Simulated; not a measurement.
## BaS (model cell, started as NiAs type): vibrational entropy S against temperature, fitted and tested on a withheld row

System: BaS (model cell, started as NiAs type), 2 Ba and 2 S in the cell, space group P6_3/mmc. Cell as run: a = 4.376, b = 4.376, c = 7.684 Å, angles 90.0, 90.0, 120.0°, 4 atoms. From the study “BaS (model cell, started as NiAs type): from the cell to its phonons”.

Method: DFT PBEsol, scalar-relativistic, plane waves, PAW; PAW set soft_1. Settings shared by all rows: cutoff 420 eV, 6×6×4 k-mesh, 3×3×2 q-mesh, fixed occupations, PAW set soft 1. The program's warnings: phonon interpolation lacks quadrupole term. Without the field, the optical modes at Γ span 49 to 231 cm⁻¹. With the macroscopic field of the longitudinal modes the top of the zone-centre spectrum lies at 258 cm⁻¹, against 231 cm⁻¹ without it. Spin-orbit coupling is left out, which can matter for the heavy elements here. The starting cell was built on a prototype and not taken from a measurement, so the phase need not exist. These are harmonic frequencies at zero temperature: anharmonic shifts, linewidths and thermal expansion are left out.

Harmonic thermodynamic functions per atom, from the density of states. Interpolated from a 3×3×2 q mesh.

The table, with one value held back:

| temperature (K) | vibrational entropy S (J/mol-atom/K) |
| --- | --- |
| 0 | 0.00 |
| 50 | 6.27 |
| 100 | 16.58 |
| 200 | 31.30 |
| 300 | 40.88 |
| 400 | 47.86 |
| 500 | 53.33 |
| 600 | 57.83 |
| 700 | 61.64 |
| 800 | 64.96 |
| 900 | 67.88 |
| 1000 | ? |

Q: What vibrational entropy S should the row at temperature = 1000 K hold? Fit a suitable law to the other rows.

**Law.** At high temperature the harmonic entropy is S = 3R [ln(T/θ₀) + 1] + b/T², with kθ₀ the geometric mean of ħω, so S − 3R ln T is a straight line in 1/T² (3R = 24.943 J/(mol K), T in K). Only rows from 300 K up are used. In symbols, S − 3R ln T = c0 + c1 (10⁴/T²), with vibrational entropy S in J/mol-atom/K.

**Fit.** Least squares on 7 rows: the means are 0.0413953 for 10⁴/T² and -101.676 for S − 3R ln T; the sums about the means are Sxx = 0.00744136 and Sxy = 0.030397. So c1 = Sxy/Sxx = 4.0849 and c0 = -101.676 − c1 × 0.0413953 = -101.845.

| temperature (K) | 10⁴/T² | S − 3R ln T | computed | fit | computed − fit |
| --- | --- | --- | --- | --- | --- |
| 300 | 0.11111 | -101.3917 | 40.88 | 40.881 | -0.001 |
| 400 | 0.0625 | -101.5875 | 47.86 | 47.858 | 0.002 |
| 500 | 0.04 | -101.6835 | 53.33 | 53.332 | -0.002 |
| 600 | 0.027778 | -101.7312 | 57.83 | 57.830 | 0.000 |
| 700 | 0.020408 | -101.7662 | 61.64 | 61.645 | -0.005 |
| 800 | 0.015625 | -101.7769 | 64.96 | 64.956 | 0.004 |
| 900 | 0.012346 | -101.7949 | 67.88 | 67.880 | 0.000 |

The intercept is 3R (1 − ln θ₀), so θ₀ = exp(1 − c0/3R) = 161 K, or 112 cm⁻¹.

**Prediction.** At temperature = 1000 K, 10⁴/T² = 0.01, the fit gives S − 3R ln T = -101.8042, so the law predicts 70.499 J/mol-atom/K. The computed value is 70.50 J/mol-atom/K, within one unit of its last digit of the prediction. The row lies beyond the fitted rows, so this is an extrapolation.

Measured cost: 97 s on 4 threads of Arm Neoverse V2, shared host (DFPT phonons, PBEsol, BaS, 4 atoms, k-mesh 6×6×4, cutoff 420 eV, q-mesh 3×3×2).

[Hosts, paths, dates, database ids (printed as entryN), source tags and the programs' standing remarks are cut or masked in the printed files.]
